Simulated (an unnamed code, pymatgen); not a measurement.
**Powder indexing, worked**

Radiation: X-rays of λ = 1 Å. One phase. Its formula is Ca3Fe.

Simulated with pymatgen: kinematic powder X-ray diffraction, neutral independent atoms without anomalous dispersion, Lorentz-polarisation factor of an unpolarised beam without monochromator; isotropic B of 1.05 Å² (Fe) and 1.66 Å² (Ca). Listed are lines of intensity 1 or more between 0° and 45°.

2θ in degrees (relative intensity): 9.398 (5.8), 16.314 (1.6), 18.860 (25), 21.677 (23), 21.777 (100), 23.672 (1.2), 27.331 (3.3), 28.885 (14), 30.512 (1.6), 32.972 (16), 38.076 (15), 38.256 (2.2), 39.806 (15), 39.863 (11), 44.183 (1.8), 44.395 (2.3)

**Task.** Index the lines, give the cell and say what the absences tell of the space group.

A cell with hexagonal axes accounts for every line: 1/d² = 4(h² + hk + k²)/(3a²) + l²/c². Least squares over the listed lines gives 4/(3a²) = 0.026843 and 1/c² = 0.035360 Å⁻².

```
2θ (°)  1/d² obs  hkl  1/d² calc
 9.398   0.02684  100    0.02684
16.314   0.08053  110    0.08053
18.860   0.10738  200    0.10737
21.677   0.14144  002    0.14144
21.777   0.14273  201    0.14273
23.672   0.16828  102    0.16828
27.331   0.22326  211    0.22326
28.885   0.24882  202    0.24881
30.512   0.27695  301    0.27695
32.972   0.32213  220    0.32212
38.076   0.42561  203    0.42561
38.256   0.42950  400    0.42949
39.806   0.46357  222    0.46356
39.863   0.46484  401    0.46485
44.183   0.56577  004    0.56576
44.395   0.57093  402    0.57093
```

Cell: a = 7.0478 Å, c = 5.3179 Å; volume 228.8 Å³.

In the true structure no condition holds for general hkl: the lattice is primitive. Further conditions: hhl: l=2n (conditions on zones mark glide planes, those on rows screw axes). Absences alone leave P31c, P-31c, P6_3mc, P-62c and P6_3/mmc; intensities must choose among them.

In the model, 2 formula units of Ca3Fe fill the cell, 28.6 Å³ a site, density 2.56 g/cm³.

Structure used (Ca3Fe, P6_3/mmc (no. 194)):

| site | atom | x | y | z |
| --- | --- | --- | --- | --- |
| 2c | Fe | 2/3 | 1/3 | 3/4 |
| 6h | Ca | 0.6441 | 0.8220 | 3/4 |

A made-up structure: cell and coordinates come from a PBEsol relaxation of a made-up starting structure.

What the underlying runs cost (Ca3Fe), all on 4 threads of Arm Neoverse V2, shared host:

| program | run | level | atoms | k-mesh | cutoff | wall time |
| --- | --- | --- | --- | --- | --- | --- |
| pymatgen | X-ray powder pattern | – | – | – | – | 1.4 s |
| unnamed code | cell relaxation | PBEsol, spin-polarised | 8 | 5×5×5 | 420 eV | 53 s |

[Logs are printed without paths, hosts, clocks, repeated set-up lines and the standing remarks that a program may print on its own settings, such as how far it seeks lower states.]

[A formula made up here can match a known compound.]
